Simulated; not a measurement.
# CsSnI3 (model cell, started as cubic perovskite with Sn in the octahedra): phonons and vibrational spectra

The cell of CsSnI3 (model cell, started as cubic perovskite with Sn in the octahedra) is at rest. What are its phonons?

Method: DFT PBE, scalar-relativistic, plane waves, PAW; PAW set soft_1.

The structure was built from a prototype and need not be the compound's stable phase.

In doubt: the program warns that the response may not be converged on this k-mesh, which bears on the force constants and all frequencies.

**1. Starting point**

The structure is cubic, space group Pm-3m (No. 221). The conventional cell has a = 6.281 Å, b = 6.281 Å, c = 6.281 Å, α = 90.00°, β = 90.00°, γ = 90.00°. Nearest to Cs lie 12 I at 4.44 Å. Nearest to Sn lie 6 I at 3.14 Å. Nearest to I lie 2 Sn at 3.14 Å and 4 Cs at 4.44 Å. Farther neighbours and most contacts between anions are not listed.

**2. Linear response at the zone centre**

The cell comes from relaxations at this level that are not shown. The zone centre is the only wavevector solved here; it holds the modes that light can see, as far as symmetry allows. The response to a homogeneous field gives the Born charges and the dielectric tensor.

Input file input.yaml:

```yaml
crystal:
  lattice:
    - [6.280590252, 0.0, 0.0]
    - [0.0, 6.280590252, 0.0]
    - [0.0, 0.0, 6.280590252]
  atoms:
    - { symbol: Cs, position: [0.0, 0.0, 0.0] }
    - { symbol: Sn, position: [0.5, 0.5, 0.5] }
    - { symbol: I, position: [0.5, 0.5, 0.0] }
    - { symbol: I, position: [0.5, 0.0, 0.5] }
    - { symbol: I, position: [0.0, 0.5, 0.5] }
kpoints:
  mp_grid: { grid: [12, 12, 12] }
hamiltonian:
  xc: pbe
  pseudopotentials: { kind: paw, paw: { folder: soft_1 } }
scf:
  occupations: { method: fixed }
output:
  eigenvalues: true
phonons:
  method: dfpt
  dielectric: true
  rigid_motions: translations
```

The run is started by

```console
> dft run input.yaml --threads 8 --pin off --max-ram 16384MiB --backend cpu --events-out ev --progress --plain --runs-dir out
```

Numbers of over 12 decimals in the logs are rounded to 6 here.

The log of the run:

```text
Engine: dft, aarch64-unknown-linux-gnu
Pseudopotentials: kind: paw
Pseudopotential: Cs, paw, valence charge 9, recommended cutoff 420 eV (normal), soft_1/Cs.paw
Pseudopotential: Sn, paw, valence charge 14, recommended cutoff 420 eV (normal), soft_1/Sn.paw
Pseudopotential: I, paw, valence charge 17, recommended cutoff 420 eV (normal), soft_1/I.paw
Functional definition: PBE
  parameter kappa = 0.804
  parameter beta = 0.066725
  exchange = pbe_x(kappa = kappa, mu = beta*pi^2/3)
  correlation = pbe_c(beta = beta)
Crystal: 5 atoms, lattice volume = 247.743 Å³
Basis set: ecut = 420 eV, 4945 PW (Γ), exchange–correlation on 90×90×90 points (8 copies of the dense FFT grid, shifted against one another)
Bands: 45, of which v1, the nominal top of the filled ones, is band 37 counted from 1 (36 counted from 0)
Symmetry: 48 space group operations
k-points: 518 of 1728 (irreducible under 2 space group operations, time reversal used)
Non-local potential: Cs, projectors of the file, l = 0: 3, l = 1: 2, l = 2: 2, l = 3: 2
Non-local potential: Sn, projectors of the file, l = 0: 2, l = 1: 2, l = 2: 2, l = 3: 1
Non-local potential: I, projectors of the file, l = 0: 2, l = 1: 2, l = 2: 2, l = 3: 1
PAW form: soft (Blöchl's): semilocal exchange-correlation on the pseudo side does not see the compensation charge
PAW one-centre angular grid: Cs, 194 points (default); XC on 64 Gauss nodes
PAW one-centre angular grid: Sn, 590 points (default); XC on 64 Gauss nodes
PAW one-centre angular grid: I, 590 points (default); XC on 64 Gauss nodes
Initial density: superposition of atomic densities (chi_scale 0.1, normalization cell, long waves kept (reshape's long-wave potential 0.00 eV rms))
Initial wavefunctions: pseudopotential atomic-orbital guess
Functional: x = pbe(κ = 0.804, μ = 0.219515), c = pbe(β = 0.066725)
SCF iter   1: F=—  HF=-34240.380786 eV  |F-HF|=—  |Δ(HF+E_count)|=         —  Δρ=2.41e-2  dr2=3.11e0  ethr=3.10e-3  ⟨swp⟩=5.2  Hψ=81416  notcnv=0  defer=2665
preconditioner: auto → Resta (q_TF=auto, 2.231 Å⁻¹)  ε∞=3.1  [insulator: Δε(μ)=0.159 eV  Ē_g=9.178 eV  n_scr=32 (ndim 8)  ℏωp=13.3 eV  f_vac=0.091  ε∞_Penn≈3.1]
SCF iter   2: F=—  HF=-34239.307661 eV  |F-HF|=—  |Δ(HF+E_count)|=    1.07e0  Δρ=9.60e-3  dr2=6.17e-1  ethr=3.10e-3  ⟨swp⟩=4.1  Hψ=43720  notcnv=0  defer=2820
SCF iter   3: F=—  HF=-34239.054185 eV  |F-HF|=—  |Δ(HF+E_count)|=   2.53e-1  Δρ=2.99e-3  dr2=7.41e-2  ethr=8.34e-4  ⟨swp⟩=3.0  Hψ=39141  notcnv=0  defer=2989
SCF iter   4: F=—  HF=-34239.030351 eV  |F-HF|=—  |Δ(HF+E_count)|=   2.38e-2  Δρ=1.38e-3  dr2=7.64e-3  ethr=1.00e-4  ⟨swp⟩=3.4  Hψ=46393  notcnv=0  defer=3077
SCF iter   5: F=—  HF=-34239.028968 eV  |F-HF|=—  |Δ(HF+E_count)|=   1.38e-3  Δρ=3.66e-4  dr2=4.89e-4  ethr=1.03e-5  ⟨swp⟩=3.0  Hψ=45440  notcnv=0  defer=3097
SCF iter   6: F=—  HF=-34239.029384 eV  |F-HF|=—  |Δ(HF+E_count)|=   4.17e-4  Δρ=1.17e-4  dr2=4.10e-5  ethr=6.60e-7  ⟨swp⟩=2.0  Hψ=34913  notcnv=0  defer=3102
SCF iter   7: F=—  HF=-34239.029408 eV  |F-HF|=—  |Δ(HF+E_count)|=   2.34e-5  Δρ=3.29e-5  dr2=2.54e-6  ethr=5.54e-8  ⟨swp⟩=2.0  Hψ=33574  notcnv=0  defer=3051
SCF iter   8: F=—  HF=-34239.029379 eV  |F-HF|=—  |Δ(HF+E_count)|=   2.84e-5  Δρ=7.84e-6  dr2=2.09e-7  ethr=3.43e-9  ⟨swp⟩=2.0  Hψ=42258  notcnv=0  defer=3011
SCF iter   9: F=—  HF=-34239.029379 eV  |F-HF|=—  |Δ(HF+E_count)|=   1.35e-7  Δρ=2.27e-6  dr2=1.93e-8  ethr=2.82e-10  ⟨swp⟩=2.0  Hψ=41278  notcnv=0  defer=3013
SCF iter  10: F=—  HF=-34239.029379 eV  |F-HF|=—  |Δ(HF+E_count)|=   3.92e-8  Δρ=3.20e-7  dr2=4.12e-10  ethr=2.61e-11  ⟨swp⟩=2.0  Hψ=41266  notcnv=0  defer=3015
SCF iter  11: F=-34239.029379 eV  HF=-34239.029379 eV  |F-HF|=5.09e-11  |Δ(HF+E_count)|=   1.74e-9  Δρ=7.28e-8  dr2=1.80e-11  ethr=1.00e-12  ⟨swp⟩=20.5  Hψ=177887  notcnv=0
SCF 1 converged in 11 iterations: F = -34239.029379 eV  dr2 = 1.80e-11
  greatest PAW one-centre occupation: 0.999 electrons in one spin orbital (limit 2), on the I atom at site 4 (counted from 0), in its partial waves of l = 2
DFPT response loops at Γ: preconditioner auto → none (the input reference at scf.mixing.eps_inf says where Resta's filter doesn't serve); β = 0.50; Broyden in place of MSR1
── the response to a field inside a basis, on 14×14×14 k-points: an SCF that follows is theirs, and a resumed run solves both again ──
Bands: 38, of which v1, the nominal top of the filled ones, is band 37 counted from 1 (36 counted from 0)
k-points: 84
Initial density: handed on by an earlier stage of this run
Initial wavefunctions: pseudopotential atomic-orbital guess (no wavefunctions were taken with the density)
Eigensolver: Dense (84 Hₖ)
SCF iter   1: F=—  HF=-34238.897652 eV  |F-HF|=—  |Δ(HF+E_count)|=         —  Δρ=1.16e-4  dr2=2.31e-5  ethr=1.00e-1
preconditioner: auto → Resta (q_TF=auto, 2.231 Å⁻¹)  ε∞=4.1  [insulator: Δε(μ)=0.535 eV  Ē_g=7.540 eV  n_scr=32 (ndim 8)  ℏωp=13.3 eV  f_vac=0.157  ε∞_Penn≈4.1]
SCF iter   2: F=—  HF=-34238.897662 eV  |F-HF|=—  |Δ(HF+E_count)|=   9.68e-6  Δρ=6.70e-5  dr2=9.76e-6  ethr=3.12e-8
SCF iter   3: F=—  HF=-34238.897668 eV  |F-HF|=—  |Δ(HF+E_count)|=   6.82e-6  Δρ=1.33e-5  dr2=6.20e-7  ethr=1.32e-8
SCF iter   4: F=-34238.897669 eV  HF=-34238.897669 eV  |F-HF|=8.91e-8  |Δ(HF+E_count)|=   6.31e-7  Δρ=3.67e-6  dr2=7.15e-8  ethr=8.38e-10
SCF 1 converged in 4 iterations: F = -34238.897669 eV  dr2 = 7.15e-8
  greatest PAW one-centre occupation: 0.999 electrons in one spin orbital (limit 2), on the I atom at site 2 (counted from 0), in its partial waves of l = 2
DFPT response loops at Γ: mixed as the last ones told, above
WARN: field response: ε∞ stands inside a basis, on 14×14×14 points; the force constants stand on the 12×12×12 k-mesh, whose period is 9.55 times the interband length at k = (-0.5000, -0.5000, -0.5000), direct gap 0.472 eV, under 14: take them and everything formed from them as unconverged, and compare with a denser kpoints.mp_grid
SCF converged after 11 iterations
Free energy (F): -34239.029379 eV
Harris-Foulkes:  -34239.029379 eV  (|F-HF|=5.09e-11)
Internal energy: -34239.029379 eV  (E = F + TS)
E sigma→0 (E₀):  -34239.029379 eV
Fermi energy:    4.841621 eV
--- Per-component energies (eV) ---
  E_band       = -1443.023988
  E_kinetic    = 785.129628
  E_local      = -9620.861729  (includes V_loc(G=0)·N_el)
  E_nonlocal   = 513.875072
  E_hartree    = 4371.083139
  E_xc         = -628.496494
  E_vxc        = -549.687759  (∫ρ·V_xc dr)
  E_paw        = -23779.156146  (= ΣΔE_a)
  E_vpaw       = -1313.638225  (= ΣTr[D̂ρ^β])
  E_aug_tail   = -0.007168  (compensation charges beyond the density's cutoff)
  E_ewald      = -5880.595681
  E_smearing   = -0.000000  (= −TS)
  E_closure    = 0.000000  (closes the sum)
  Σ components = -34239.029379   (vs F -34239.029379, Δ=0.00e0)
--- Band table (eV; the first three rows and the last of 518) ---
  k-point 0: bands = [... 33 lower, 2.7183, 2.8586, 2.8586, 2.8586, 7.1775, 8.1723, 8.1723, 8.5142, ... 4 higher]
  k-point 1: bands = [... 33 lower, 2.7079, 2.8470, 2.8470, 2.8490, 7.2468, 8.2107, 8.2290, 8.5366, ... 4 higher]
  k-point 2: bands = [... 33 lower, 2.6801, 2.8199, 2.8199, 2.8332, 7.4453, 8.3188, 8.3912, 8.5535, ... 4 higher]
  k-point 517: bands = [... 33 lower, 3.2767, 3.2767, 3.2767, 4.8416, 5.3140, 5.3140, 5.3140, 8.0193, ... 4 higher]
--- Phonons (Γ-DFPT): 4 representative perturbations + reference, on 518 of 1728 k-points (Σ response iterations 14) ---
  k mesh reduced under 2 symmetry operations, with k and −k counted as one. Each operation leaves every solved perturbation unchanged. A smaller set is not considered because the run solves the response to a homogeneous field
  ASR residual: 2.258e-4 → 0.000e0 eV/Å²; symmetrization residual: 4.869e-5 eV/Å²
  ASR residual per site (eV/Å²): 2.26e-4 2.26e-4 1.19e-4 1.19e-4 1.19e-4
  Γ frequencies (cm⁻¹): 0.00 0.00 0.00 8.25 8.25 8.25 22.44 22.44 22.44 25.72 25.72 25.72 49.69 49.69 49.69
  ε∞ (high-frequency dielectric tensor):
        8.322826    -0.000000     0.000000
       -0.000000     8.322826     0.000000
        0.000000     0.000000     8.322826
  ε⁰ (static dielectric tensor: ions relaxed, cell fixed):
      286.825563     0.000000     0.000000
        0.000000   286.825563    -0.000000
        0.000000    -0.000000   286.825563
  ε⁰ − ε∞ (ionic part):
      278.502737     0.000000     0.000000
        0.000000   278.502737    -0.000000
        0.000000    -0.000000   278.502737
  softest optical mode at Γ: 8.25 cm⁻¹; the repairs (sum rule, projections) moved no ω² at Γ by more than (1.48 cm⁻¹)²
  Born effective charges Z* (e; rows j = field, columns β = displacement):
    site 0:
         1.37209   -0.00000    0.00000
         0.00000    1.37209    0.00000
         0.00000    0.00000    1.37209
    site 1:
         5.70644    0.00000   -0.00000
        -0.00000    5.70644    0.00000
        -0.00000    0.00000    5.70644
    site 2:
        -0.69900   -0.00000    0.00000
         0.00000   -0.69900    0.00000
        -0.00000    0.00000   -5.68051
    site 3:
        -0.69900   -0.00000    0.00000
         0.00000   -5.68051    0.00000
        -0.00000    0.00000   -0.69900
    site 4:
        -5.68051   -0.00000    0.00000
         0.00000   -0.69900    0.00000
        -0.00000   -0.00000   -0.69900
  Z* charge neutrality: 9.017e-3 e pre-enforcement
  solved inside a basis spanned on kpoints, on 14×14×14 k-points transformed towards the longest dipole: ε∞ is read to err by 4.7e-2, Z* by 5.0e-2 e (field_mesh: kpoints solves on kpoints); Z* is corrected for what the basis lacks
  optical modes at Γ without the LO–TO term, one row a degenerate level:
      ω (cm⁻¹)  modes    IR ((D/Å)²/amu)
          8.25      3             3.9918
         22.44      3             0.0000
         25.72      3            22.1569
         49.69      3            11.9490
  optical modes at Γ + LO–TO along q̂ = [1.0000, 0.0000, 0.0000]:
      ω (cm⁻¹)  modes    IR ((D/Å)²/amu)
          8.25      2             2.6612
         12.09      1             0.0038
         22.44      3             0.0000
         25.72      2            14.7713
         42.68      1             0.0606
         49.69      2             7.9660
        119.86      1            12.6349
  optical modes at Γ + LO–TO along q̂ = [0.0000, 1.0000, 0.0000]:
      ω (cm⁻¹)  modes    IR ((D/Å)²/amu)
          8.25      2             2.6612
         12.09      1             0.0038
         22.44      3             0.0000
         25.72      2            14.7713
         42.68      1             0.0606
         49.69      2             7.9660
        119.86      1            12.6349
  optical modes at Γ + LO–TO along q̂ = [0.0000, 0.0000, 1.0000]:
      ω (cm⁻¹)  modes    IR ((D/Å)²/amu)
          8.25      2             2.6612
         12.09      1             0.0038
         22.44      3             0.0000
         25.72      2            14.7713
         42.68      1             0.0606
         49.69      2             7.9660
        119.86      1            12.6349
```

Elapsed: 9.7 min, on 8 threads of Arm Neoverse V2, shared host; peak memory 11 GiB.

In the SCF lines HF is the Harris–Foulkes energy and dr2 the Hartree energy of the density residual, in eV; the loop may stop once dr2 is under the threshold and the program's other checks hold. Hψ counts applications of the Hamiltonian.

Numbers from this step:

```yaml
gap_on_the_k_mesh: 0.4724 eV
volume_per_atom: 49.55 Å³
sum_rule_residual_before_enforcement: 2.26e-4 eV/Å²
miss_of_the_charge_sum_rule: 0.009017 e
estimated_error_of_the_dielectric_tensor: 0.04734
estimated_error_of_the_born_charges: 0.04956 e
point_group: m-3m
highest_optical_mode_at_the_zone_centre_no_lo_to_term: 49.69 cm⁻¹
lowest_optical_zone_centre_mode: 8.25 cm⁻¹
mean_high_frequency_dielectric_constant: 8.323
largest_born_charge_third_of_the_trace: 5.706 e
mean_static_dielectric_constant: 286.8
top_of_the_zone_centre_spectrum_with_the_field: 119.9 cm⁻¹
```

Without the LO-TO term. Patterns of degenerate modes are one choice out of their space. The modes at Γ (shares of kinetic energy by element, %):

| mode | frequency (cm⁻¹) | symmetry | Cs % | Sn % | I % |
| --- | --- | --- | --- | --- | --- |
| 1 | 0.0 | acoustic | 21 | 19 | 60 |
| 2 | 0.0 | acoustic | 21 | 19 | 60 |
| 3 | 0.0 | acoustic | 21 | 19 | 60 |
| 4 | 8.2 | T1u | 75 | 0 | 25 |
| 5 | 8.2 | T1u | 75 | 0 | 25 |
| 6 | 8.2 | T1u | 75 | 0 | 25 |
| 7 | 22.4 | T2u | 0 | 0 | 100 |
| 8 | 22.4 | T2u | 0 | 0 | 100 |
| 9 | 22.4 | T2u | 0 | 0 | 100 |
| 10 | 25.7 | T1u | 4 | 81 | 15 |
| 11 | 25.7 | T1u | 4 | 81 | 15 |
| 12 | 25.7 | T1u | 4 | 81 | 15 |
| 13 | 49.7 | T1u | 0 | 0 | 99 |
| 14 | 49.7 | T1u | 0 | 0 | 99 |
| 15 | 49.7 | T1u | 0 | 0 | 99 |

Displacements in mode 7 (22.4 cm⁻¹), the largest set to 1:
```
Cs1  0.00  0.00  0.00
Sn2  0.00  0.00  0.00
I3   0.00  0.00  0.00
I4   0.00  0.00 -1.00
I5   0.00  0.00  1.00
```

Displacements in mode 10 (25.7 cm⁻¹), the largest set to 1:
```
Cs1  0.00  0.00 -0.20
Sn2  0.00 -0.01  1.00
I3   0.00  0.00 -0.19
I4   0.00  0.00 -0.27
I5   0.00  0.00 -0.27
```

Optical modes at the zone centre, without and with the macroscopic field of the longitudinal modes; each column is sorted by frequency, so a row need not hold one and the same mode. Modes with and without the field, by row:

| rank among optical modes | no field (cm⁻¹) | q along (1, 0, 0) (cm⁻¹) |
| --- | --- | --- |
| 1 | 8.2 | 8.2 |
| 2 | 8.2 | 8.2 |
| 3 | 8.2 | 12.1 |
| 4 | 22.4 | 22.4 |
| 5 | 22.4 | 22.4 |
| 6 | 22.4 | 22.4 |
| 7 | 25.7 | 25.7 |
| 8 | 25.7 | 25.7 |
| 9 | 25.7 | 42.7 |
| 10 | 49.7 | 49.7 |
| 11 | 49.7 | 49.7 |
| 12 | 49.7 | 119.9 |

Born charge (rows field, columns displacement) (e), principal values of the symmetric part by kind of site:

| atom | atoms with these values | low | middle | high | mean |
| --- | --- | --- | --- | --- | --- |
| Cs1 | 1 | 1.37 | 1.37 | 1.37 | 1.37 |
| Sn2 | 1 | 5.71 | 5.71 | 5.71 | 5.71 |
| I3 | 3 | -5.68 | -0.70 | -0.70 | -2.36 |

In full for Sn2:

```
5.71 0.00 0.00
0.00 5.71 0.00
0.00 0.00 5.71
```

High-frequency dielectric tensor:

```
8.32 0.00 0.00
0.00 8.32 0.00
0.00 0.00 8.32
```

Static dielectric tensor (ions relaxed, fixed cell):

```
286.8   0.0   0.0
  0.0 286.8   0.0
  0.0   0.0 286.8
```

Transverse modes. Lines of the infrared spectrum (strongest = 100):

| position (cm⁻¹) | label | relative intensity |
| --- | --- | --- |
| 8 | T1u | 18 |
| 22 | T2u | 0.0 |
| 26 | T1u | 100 |
| 50 | T1u | 54 |

Before it was imposed, the acoustic sum rule was missed by 2.3e-4 eV/Å² and the charge sum rule by 0.0090 e. Small misses are needed for a sound result but don't prove that mesh and cutoff are converged. The lowest optical mode is real, 8.2 cm⁻¹.

The log warns of the k mesh: “the force constants stand on the 12×12×12 k-mesh, whose period is 9.55 times the interband length at k = (-0.5000, -0.5000, -0.5000), direct gap 0.472 eV, under 14: take them and everything formed from them as unconverged”.

**3. What came out**

```
space group (within 0.01 Å)                             : Pm-3m
volume per atom                                         : 49.5 Å³
gap on the k-mesh                                       : 0.472 eV
highest optical mode at the zone centre (no LO-TO term) : 49.7 cm⁻¹
top of the zone-centre spectrum with the field          : 120 cm⁻¹
lowest optical zone-centre mode                         : 8.2 cm⁻¹
mean high-frequency dielectric constant                 : 8.32
mean static dielectric constant                         : 287
largest Born charge (third of the trace)                : 5.71 e
imaginary modes at Γ (the only wavevector solved)       : none
```

What this shows: The structure is stable against zone-centre distortions, since no mode there is imaginary; other wavevectors were not solved, so zone-boundary instabilities are untested. Without the field, the optical modes at Γ span 8 to 50 cm⁻¹. No dispersion was computed. The highest mode in this list at Γ, 49.7 cm⁻¹, is mostly motion of I (99 % of the kinetic energy). With the macroscopic field of the longitudinal modes the top of the zone-centre spectrum lies at 120 cm⁻¹, against 50 cm⁻¹ without it. Lattice motion raises the mean dielectric constant from 8.323 to 286.8. The strongest infrared line is at 26 cm⁻¹. With the field response the log warns that the k mesh is coarse for the force constants too, so the frequencies may not be converged. An optical mode within 15 cm⁻¹ of zero is at the mercy of small errors in the force constants, and even its sign is uncertain. Spin-orbit coupling is left out, which can matter for the heavy elements here. The starting cell was built on a prototype and not taken from a measurement, so the phase need not exist. These are harmonic frequencies at zero temperature: anharmonic shifts, linewidths and thermal expansion are left out.

[Logs are printed without paths, hosts, clocks, repeated set-up lines and the standing remarks that a program may print on its own settings, such as how far it seeks lower states.]

[Hosts, paths, dates, database ids (printed as entryN), source tags and the programs' standing remarks are cut or masked in the printed files.]
